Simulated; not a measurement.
# B on Au(111): change of the work function, part 3 of 4

How does B on the fcc site change the work function of Au(111) as the layer fills?

Plane-wave DFT, PBE, built-in PAW.

So far, work function, upper face (eV): step 2 (the clean slab) 5.16; step 3 (37 atoms, coverage 0.111 ML, cell 3x3) 5.19.

## Step 4: Adsorbate added, k-mesh 6×6×1, coverage 0.25 ML

System of this step: BAu16 (B/Au(111)). The cell holds 17 atoms: 16 Au and 1 B. Cell: a = 5.770 Å, b = 5.770 Å, c = 26.828 Å, α = 90.0°, β = 90.0°, γ = 60.0°. Vacuum lies along c.

Another coverage, to see how the dipoles act on each other as their distance changes.

input.yaml reads:

```yaml
crystal:
  lattice:
    - [5.7699913344, 0.0, 0.0]
    - [2.8849956672, 4.9969590752, 0.0]
    - [0.0, 0.0, 26.8284344224]
  atoms:
    - { symbol: Au, position: [0.0, 0.0, 0.3354649719] }
    - { symbol: Au, position: [0.1666666667, 0.1666666667, 0.4232669309] }
    - { symbol: Au, position: [0.3333333333, 0.3333333333, 0.5141035983] }
    - { symbol: Au, position: [0.0, 0.0, 0.6072694796] }
    - { symbol: Au, position: [0.0, 0.5, 0.3354649719] }
    - { symbol: Au, position: [0.1666666667, 0.6666666667, 0.4232669309] }
    - { symbol: Au, position: [0.3333333333, 0.8333333333, 0.5141035983] }
    - { symbol: Au, position: [0.0, 0.5, 0.6072694796] }
    - { symbol: Au, position: [0.5, 0.0, 0.3354649719] }
    - { symbol: Au, position: [0.6666666667, 0.1666666667, 0.4232669309] }
    - { symbol: Au, position: [0.8333333333, 0.3333333333, 0.5141035983] }
    - { symbol: Au, position: [0.5, 0.0, 0.6072694796] }
    - { symbol: Au, position: [0.5, 0.5, 0.3354649719] }
    - { symbol: Au, position: [0.6666666667, 0.6666666667, 0.4232669309] }
    - { symbol: Au, position: [0.8333333333, 0.8333333333, 0.5141035983] }
    - { symbol: Au, position: [0.5, 0.5, 0.6072694796] }
    - { symbol: B, position: [0.1666666667, 0.1666666667, 0.6645350281] }
kpoints:
  mp_grid: { grid: [6, 6, 1] }
hamiltonian:
  xc: pbe
scf:
  occupations: { method: fermi_dirac, width: 0.1 }
  convergence: { dr2_threshold: 1.0e-08 }
efield:
  axis: 3
  dipole_correction: true
  ramp_position: 0.97
  ramp_width: 0.06
relax:
  f_tol: 0.02
  max_steps: 60
  constraints: [{ sites: [0, 1, 4, 5, 8, 9, 12, 13] }]
output:
  dos: { projected: true, e_range: [-8, 4] }
  write_potential: true
  write_density: true
  volumetric_format: npy
  elf: true
```

Launch:

```
$ dft run input.yaml --threads 4 --pin off --max-ram 16384MiB --backend cpu --events-out ev --progress --plain --runs-dir out
```

Numbers of over 12 decimals in the logs are rounded to 6 here.

Output:

```text
[...]
Crystal: 17 atoms, lattice volume = 773.528 Å³
Basis set: ecut = 420 eV, 15149 PW (Γ), exchange–correlation on 80×80×360 points (8 copies of the dense FFT grid, shifted against one another)
Bands: 185, of which v1, the nominal top of the filled ones, is band 154 counted from 1 (153 counted from 0)
Symmetry: 6 space group operations
[...]
k-points: 7 of 36 (time reversal used)
[...]
SCF iter   1: F=—  HF=-210540.143045 eV  |F-HF|=—  |Δ(HF+E_count)|=         —  Δρ=3.17e-3  dr2=1.06e0  ethr=1.77e-3  p=-0.074 e·Å  D=-1.74e-2 V/Å  ΔV_dip=0.47 eV  dr2_dipole=1.99e-2  V_vac-E_F(+/−)=5.19/4.72 eV  ⟨swp⟩=7.0  Hψ=5271  notcnv=0  defer=85
[...]
SCF iter  10: F=-210540.117925 eV  HF=-210540.117925 eV  |F-HF|=1.59e-8  |Δ(HF+E_count)|=   4.65e-8  Δρ=4.01e-7  dr2=2.33e-9  ethr=3.26e-12  p=-0.024 e·Å  D=-5.64e-3 V/Å  ΔV_dip=0.15 eV  dr2_dipole=9.52e-11  V_vac-E_F(+/−)=5.33/5.18 eV  ⟨swp⟩=18.6  Hψ=10205  notcnv=0
SCF 1 converged in 10 iterations: F = -210540.117925 eV  dr2 = 2.33e-9
[...]
relax step   1: F+E_penalty+E_count = -210540.11792453 eV  Δ(F+E_penalty+E_count) = +0.000e0 eV  max|allowed force component| = 2.271e0 eV/Å  Δτ_max = 0.0000 Å  (10 SCF iters, accepted)
[...]
SCF iter  10: F=-210540.542856 eV  HF=-210540.542856 eV  |F-HF|=1.58e-8  |Δ(HF+E_count)|=   1.38e-8  Δρ=3.79e-7  dr2=2.41e-9  ethr=3.26e-12  p=-0.010 e·Å  D=-2.34e-3 V/Å  ΔV_dip=0.06 eV  dr2_dipole=7.98e-11  V_vac-E_F(+/−)=5.24/5.18 eV  ⟨swp⟩=9.0  Hψ=7988  notcnv=0
SCF 2 converged in 10 iterations: F = -210540.542856 eV  dr2 = 2.41e-9
relax step   2: F+E_penalty+E_count = -210540.54285569 eV  Δ(F+E_penalty+E_count) = -4.249e-1 eV  max|allowed force component| = 1.581e0 eV/Å  Δτ_max = 0.1949 Å  (10 SCF iters, accepted)
SCF iter   1: F=—  HF=-210540.703338 eV  |F-HF|=—  |Δ(HF+E_count)|=         —  Δρ=5.41e-3  dr2=3.03e-1  ethr=5.88e-4  p=-0.010 e·Å  D=-2.34e-3 V/Å  ΔV_dip=0.06 eV  dr2_dipole=2.86e-3  V_vac-E_F(+/−)=5.24/5.17 eV  ⟨swp⟩=4.3  Hψ=3695  notcnv=0  defer=115
[...]
SCF iter   9: F=-210540.628284 eV  HF=-210540.628284 eV  |F-HF|=2.16e-8  |Δ(HF+E_count)|=   9.69e-8  Δρ=8.55e-7  dr2=9.24e-9  ethr=3.26e-12  p=0.007 e·Å  D=1.64e-3 V/Å  ΔV_dip=-0.04 eV  dr2_dipole=3.02e-11  V_vac-E_F(+/−)=5.13/5.18 eV  ⟨swp⟩=16.6  Hψ=10055  notcnv=0
SCF 3 converged in 9 iterations: F = -210540.628284 eV  dr2 = 9.24e-9
[...]
relax step   3: F+E_penalty+E_count = -210540.62828408 eV  Δ(F+E_penalty+E_count) = -8.543e-2 eV  max|allowed force component| = 1.310e0 eV/Å  Δτ_max = 0.1918 Å  (9 SCF iters, accepted)
[...]
relax step   4: F+E_penalty+E_count = -210540.73488511 eV  Δ(F+E_penalty+E_count) = -1.066e-1 eV  max|allowed force component| = 6.722e-2 eV/Å  Δτ_max = 0.0611 Å  (9 SCF iters, accepted)
[...]
relax step   5: F+E_penalty+E_count = -210540.73640601 eV  Δ(F+E_penalty+E_count) = -1.521e-3 eV  max|allowed force component| = 2.161e-2 eV/Å  Δτ_max = 0.0248 Å  (8 SCF iters, accepted)
SCF iter   1: F=—  HF=-210540.736424 eV  |F-HF|=—  |Δ(HF+E_count)|=         —  Δρ=1.61e-4  dr2=1.84e-4  ethr=6.82e-7  p=0.006 e·Å  D=1.35e-3 V/Å  ΔV_dip=-0.04 eV  dr2_dipole=3.77e-6  V_vac-E_F(+/−)=5.14/5.18 eV  ⟨swp⟩=3.0  Hψ=2465  notcnv=0  defer=22
[...]
SCF iter   6: F=-210540.736571 eV  HF=-210540.736571 eV  |F-HF|=4.76e-8  |Δ(HF+E_count)|=   5.94e-8  Δρ=7.12e-7  dr2=5.90e-9  ethr=3.26e-12  p=0.006 e·Å  D=1.38e-3 V/Å  ΔV_dip=-0.04 eV  dr2_dipole=5.30e-10  V_vac-E_F(+/−)=5.14/5.18 eV  ⟨swp⟩=12.9  Hψ=9575  notcnv=0
SCF 6 converged in 6 iterations: F = -210540.736571 eV  dr2 = 5.90e-9
relax step   6: F+E_penalty+E_count = -210540.73657071 eV  Δ(F+E_penalty+E_count) = -1.647e-4 eV  max|allowed force component| = 7.051e-3 eV/Å  Δτ_max = 0.0057 Å  (6 SCF iters, accepted)
[...]
WARN: The output density's exchange-correlation potential varies sharply where the density is thin. Do not read a vacuum level from v_tot or v_xc, or from such a field of the output density. On a cell that repeats whose density bears no net charge and no dipole along the vacuum's axis use v_es (v_loc + v_h of the components); under efield.dipole_correction with no amplitude use v_es + v_field, which holds any externa [...]
SCF converged after 6 iterations
Free energy (F): -210540.736571 eV
[...]
Internal energy: -210540.522735 eV  (E = F + TS)
E sigma→0 (E₀):  -210540.629653 eV
Entropy (-TS):   -0.213835 eV (-12.579 meV/atom)
Fermi energy:    4.059686 eV
Dipole field:    D = 0.001361 V/Å  (p = 0.005816 e·Å, saw-weighted, corrected)
Work function:   Φ+ = 5.1391 eV   Φ− = 5.1756 eV
[...]
--- Forces (eV/Å), atoms counted from 1 ---
  atom   1  Au     0.01907669     0.01101393    -0.49792884
  atom   2  Au     0.00000000     0.00000000     0.47045787
  atom   3  Au    -0.00045180    -0.00026085     0.00215631
  atom   4  Au    -0.00077209    -0.00044576     0.00023409
  atom   5  Au    -0.00000000    -0.02202786    -0.49792884
  atom   6  Au    -0.04789084     0.02764979     0.52605727
  atom   7  Au     0.00000000     0.00052169     0.00215631
  atom   8  Au     0.00000000     0.00089153     0.00023409
  atom   9  Au    -0.01907669     0.01101393    -0.49792884
  atom  10  Au     0.00000000    -0.05529958     0.52605727
  atom  11  Au     0.00045180    -0.00026085     0.00215631
  atom  12  Au     0.00077209    -0.00044576     0.00023409
  atom  13  Au    -0.00000000     0.00000000    -0.55445536
  atom  14  Au     0.04789084     0.02764979     0.52605727
  atom  15  Au     0.00000000    -0.00000000    -0.00078790
  atom  16  Au     0.00000000     0.00000000    -0.00705090
  atom  17  B     -0.00000000    -0.00000000     0.00029973
  max |Σ_I F_I| component: 1.99e-5 eV/Å
--- Band table (eV; the first three rows and the last of 7) ---
  k-point 0: bands = [... 150 lower, 3.8387, 3.8387, 4.3904, 4.6076, 4.6076, 5.0627, 5.0627, 5.1240, ... 27 higher]
  k-point 1: bands = [... 150 lower, 3.6024, 3.7843, 4.0381, 4.1134, 4.2755, 4.3775, 5.0777, 5.1984, ... 27 higher]
  k-point 2: bands = [... 150 lower, 3.0874, 3.6873, 3.9455, 4.1926, 4.2521, 4.7042, 4.9956, 5.2201, ... 27 higher]
  k-point 6: bands = [... 150 lower, 2.5491, 2.7467, 2.8470, 4.0628, 4.2700, 4.6922, 5.4644, 5.8674, ... 27 higher]
--- Relaxed structure (6 steps of the walk, 6 accepted, 0 SCFs on fresh bases) ---
  F+E_penalty+E_count = -210540.73657071 eV   max|allowed force component| = 7.051e-3 eV/Å
  atoms:
    - { symbol: Au, position: [-1.795949010449182e-17, -1.7959490104491818e-17, 0.3354649719] }
    - { symbol: Au, position: [0.166667, 0.166667, 0.4232669309] }
    - { symbol: Au, position: [0.332800, 0.332800, 0.513895] }
    - { symbol: Au, position: [-0.0067331, -0.0067331, 0.610918] }
    - { symbol: Au, position: [2.7755575615628914e-17, 0.500000, 0.3354649719] }
    - { symbol: Au, position: [0.166667, 0.666667, 0.4232669309] }
    - { symbol: Au, position: [0.332800, 0.834400, 0.513895] }
    - { symbol: Au, position: [-0.0067331, 0.513466, 0.610918] }
    - { symbol: Au, position: [0.500000, -1.7959490104491818e-17, 0.3354649719] }
    - { symbol: Au, position: [0.666667, 0.166667, 0.4232669309] }
    - { symbol: Au, position: [0.834400, 0.332800, 0.513895] }
    - { symbol: Au, position: [0.513466, -0.0067331, 0.610918] }
    - { symbol: Au, position: [0.500000, 0.500000, 0.3354649719] }
    - { symbol: Au, position: [0.666667, 0.666667, 0.4232669309] }
    - { symbol: Au, position: [0.833333, 0.833333, 0.517286] }
    - { symbol: Au, position: [0.500000, 0.500000, 0.605500] }
    - { symbol: B, position: [0.166667, 0.166667, 0.649860] }
```

Run time: 2.7 min. Hardware: 4 threads of Arm Neoverse V2, shared host; peak memory 3.4 GiB; 10 min of CPU time.

The steps of the relaxation:

| step | energy less that of the first step (eV) | largest force component (eV/Å) |
| --- | --- | --- |
| 1 | 0.0000 | 2.2710 |
| 2 | -0.4249 | 1.5808 |
| 3 | -0.5104 | 1.3096 |
| 4 | -0.6170 | 0.0672 |
| 5 | -0.6185 | 0.0216 |
| 6 | -0.6186 | 0.0071 |

Forces are held to the 6 operations that the run works with; a distortion that breaks them can't arise in this run.

The atoms that moved most (Å):

| atom | dx | dy | dz | length |
| --- | --- | --- | --- | --- |
| B17 | 0.000 | 0.000 | -0.394 | 0.394 |
| Au4 | -0.058 | -0.034 | 0.098 | 0.119 |
| Au12 | 0.058 | -0.034 | 0.098 | 0.119 |
| Au8 | 0.000 | 0.067 | 0.098 | 0.119 |
| Au15 | 0.000 | 0.000 | 0.085 | 0.085 |
| Au16 | 0.000 | 0.000 | -0.047 | 0.047 |
| Au7 | 0.000 | 0.005 | -0.006 | 0.008 |
| Au3 | -0.005 | -0.003 | -0.006 | 0.008 |

Final coordinates:

```xyz
17
Lattice="5.7700 0.0000 0.0000 2.8850 4.9970 0.0000 0.0000 0.0000 26.8284" Properties=species:S:1:pos:R:3
Au    0.0000    0.0000    9.0000
Au    1.4425    0.8328   11.3556
Au    2.8804    1.6630   13.7870
Au   -0.0583   -0.0336   16.3900
Au    1.4425    2.4985    9.0000
Au    2.8850    3.3313   11.3556
Au    4.3275    4.1695   13.7870
Au    1.4425    2.5658   16.3900
Au    2.8850    0.0000    9.0000
Au    4.3275    0.8328   11.3556
Au    5.7746    1.6630   13.7870
Au    2.9433   -0.0336   16.3900
Au    4.3275    2.4985    9.0000
Au    5.7700    3.3313   11.3556
Au    7.2125    4.1641   13.8780
Au    4.3275    2.4985   16.2446
B     1.4425    0.8328   17.4347
```

Numbers from this step:

- energy at zero smearing: -210540.6297 eV
- work function, upper face: 5.139 eV
- work function, lower face: 5.176 eV
- dipole along the normal: 0.005816 e·Å
- step between the vacuum levels: -0.03650 eV

The density of states has structure finer than the step of the table below, so its rows give means over 0.25 eV, whole bins alone (the curve runs from -8 to 1.98 eV). Peaks (eV: height): -5.170: 106, -4.690: 61.2, -4.300: 61.6, -4.150: 67.9, -3.430: 53.3, -2.950: 54.5, -2.230: 74.4.

Density of states against energy, zero at the Fermi level; means over each step:

energy (eV), density of states (states/eV a cell) and a bar:
```
    -7.75          3 #
    -7.50          2 
    -7.25          5 ##
    -7.00          8 ####
    -6.75         12 #######
    -6.50         17 ###########
    -6.25         23 ###############
    -6.00         32 ######################
    -5.75         28 ###################
    -5.50         22 ##############
    -5.25         34 #######################
    -5.00         27 ##################
    -4.75         41 ############################
    -4.50         38 ##########################
    -4.25         43 ##############################
    -4.00         39 ###########################
    -3.75         30 #####################
    -3.50         35 ########################
    -3.25         28 ###################
    -3.00         39 ###########################
    -2.75         37 #########################
    -2.50         32 ######################
    -2.25         43 ##############################
    -2.00         35 ########################
    -1.75         17 ###########
    -1.50          7 ###
    -1.25          8 ####
    -1.00          5 ##
    -0.75          4 #
    -0.50          5 ##
    -0.25          8 #####
     0.00          5 ##
     0.25          8 ####
     0.50          3 #
     0.75          3 #
     1.00          7 ####
     1.25          7 ####
     1.50          5 ##
     1.75          6 ###
```

Projected DOS per atom over height of the atomic layer and energy from the Fermi level. Layers: Au4 Au4 Au4 Au4 B from below.

Values in states/eV, 22 rows by 5 columns, each cell a mean:
```
0.21 0.22 0.21 0.23 0.64
0.25 0.19 0.24 0.25 0.79
0.16 0.19 0.17 0.20 1.13
0.26 0.32 0.19 0.18 0.88
0.34 0.27 0.31 0.21 0.67
0.21 0.15 0.23 0.28 0.69
0.31 0.27 0.22 0.24 0.45
0.51 0.34 0.49 0.40 0.40
1.90 1.97 1.66 0.66 0.28
2.79 2.42 2.31 1.54 0.27
2.70 1.79 2.32 2.31 0.36
2.21 1.36 2.38 2.07 0.24
2.50 1.55 1.64 2.31 0.24
3.01 2.45 2.44 2.34 0.25
2.03 2.54 2.27 2.56 0.34
1.40 1.66 2.29 2.28 0.47
1.07 1.50 1.29 1.82 0.37
1.60 2.50 1.77 1.70 0.48
0.76 1.62 1.20 1.04 0.29
0.38 0.81 0.49 0.81 0.37
0.14 0.18 0.29 0.26 0.17
0.10 0.21 0.20 0.07 0.04
```
Columns: height of the atomic layer (Å) from 9 to 17.4 (not evenly spaced); rows upwards: energy from the Fermi level (eV) from -7.96 to 1.95.

Valence density in the ca plane at fractional y = 0.167, with atoms of Au and B within 0.2 Å of it. It is the smooth field of the valence electrons, not physical close to the nuclei.

Ten steps, logarithmic in the rise over the least value, from '0' (0 e/Å³) to '9' (13 e/Å³), each cell a mean:
```
55421222221245542123454321000000000000000000
55421222221245542123554210000000000000000000
43322355532234432123343210000000000000000000
22223588752222221112222100000000000000000000
22123799963212211111221100000000000000000000
22223689863212211111221100000000000000000000
33222467642223321112332110000000000000000000
44322234322234432123443210000000000000000000
55421222211245542123554211000000000000000000
44322234322234432123443321000000000000000000
33222467642223321112233332100000000000000000
22223699863222211111233333100000000000000000
22123799963212211111223333200000000000000000
22223588752222221111233332100000000000000000
44322355432234432112343322100000000000000000
```
Columns run along c (16.0 Å, from fractional 0.33 to 0.93 of the cell), rows up along a (5.8 Å). Atoms in or near the plane, at fractional coordinates: Au at (0.42, 0.17), Au at (0.42, 0.67), B at (0.65, 0.17).

Electrostatic potential energy in the ca plane at fractional y = 0.167, with atoms of Au and B within 0.2 Å of it. With pseudopotentials it is smooth inside the atoms' cores, unlike the true potential.

Values in eV, 8 rows by 16 columns, each cell a mean:
```
-15   4   3   5  -6 -12   4 -12   0   8   9   9   9   9   9   9
 -2   2 -23  -6   2   0   6  -1   4   9   9   9   9   9   9   9
  6  -4 -42 -22   6   6   7   6   7   9   9   9   9   9   9   9
 -1   2 -26  -8   2   1   6  -1   4   9   9   9   9   9   9   9
-15   4   2   5  -6 -11   4 -12   0   8   9   9   9   9   9   9
 -1   2 -23  -6   2   0   6   0  -9   2   9   9   9   9   9   9
  6  -4 -42 -22   6   6   8   3 -34 -11   8   9   9   9   9   9
 -1   2 -26  -8   2   1   6   0 -11   1   9   9   9   9   9   9
```
Columns run along c (16.0 Å, from fractional 0.33 to 0.93 of the cell; values clipped at the 3rd and 97th percentile), rows up along a (5.8 Å). Atoms in or near the plane, at fractional coordinates: Au at (0.42, 0.17), Au at (0.42, 0.67), B at (0.65, 0.17).

ELF in the ca plane at fractional y = 0.167, with atoms of Au and B within 0.2 Å of it. It is the smooth field of the valence electrons, not physical close to the nuclei.

Ten even steps from '0' (0.00) to '9' (0.75), each cell a mean:
```
55432223222345543224454456532000000000000000
55432223222345543224554333210000000000000000
44322355432234432223443322100000000000000000
32223577753223322122333221000000000000000000
22223689863222221112232210000000000000000000
22223688753222221112333211000000000000000000
33322466642233332123333321000000000000000000
44322334322244442223444332110000000000000000
55432222222345543224554444321000000000000000
44322234322245542223444678753100000000000000
33322466642233332112346899975210000000000000
22223688753222221111356337996310000000000000
22223689863222221111354106996310000000000000
32223577753222322112357669985310000000000000
44322355432234432123345799864100000000000000
```
Columns run along c (16.0 Å, from fractional 0.33 to 0.93 of the cell), rows up along a (5.8 Å). Atoms in or near the plane, at fractional coordinates: Au at (0.42, 0.17), Au at (0.42, 0.67), B at (0.65, 0.17).

The relaxation took 6 steps and lowered the energy by 0.62 eV; the largest force on the free atoms ends at 0.0071 eV/Å.

By hand: a sheet of dipoles makes a step −p/(ε₀A) in the electron's potential. With e/ε₀ = 180.95 V·Å, p = 0.005816 e·Å and A = 28.83 Å², that is −180.95 × (0.005816) / 28.83 = -0.037 eV, and the two vacuum levels of the run differ by -0.037 eV.

The covered face has 5.14 eV, -0.02 eV against the clean one; the bare back face has moved by +0.09 eV, a measure of how thin the slab is.

(Continued in part 4 of 4.)

[Logs are printed without paths, hosts, clocks, repeated set-up lines and the standing remarks that a program may print on its own settings, such as how far it seeks lower states.]

[Hosts, paths, dates, database ids (printed as entryN), source tags and the programs' standing remarks are cut or masked in the printed files.]

[Maps of the electrostatic potential energy from the program leave out the sawtooth potential of an applied field or a dipole correction, so their vacuum need not be flat; planar profiles and work functions include it.]
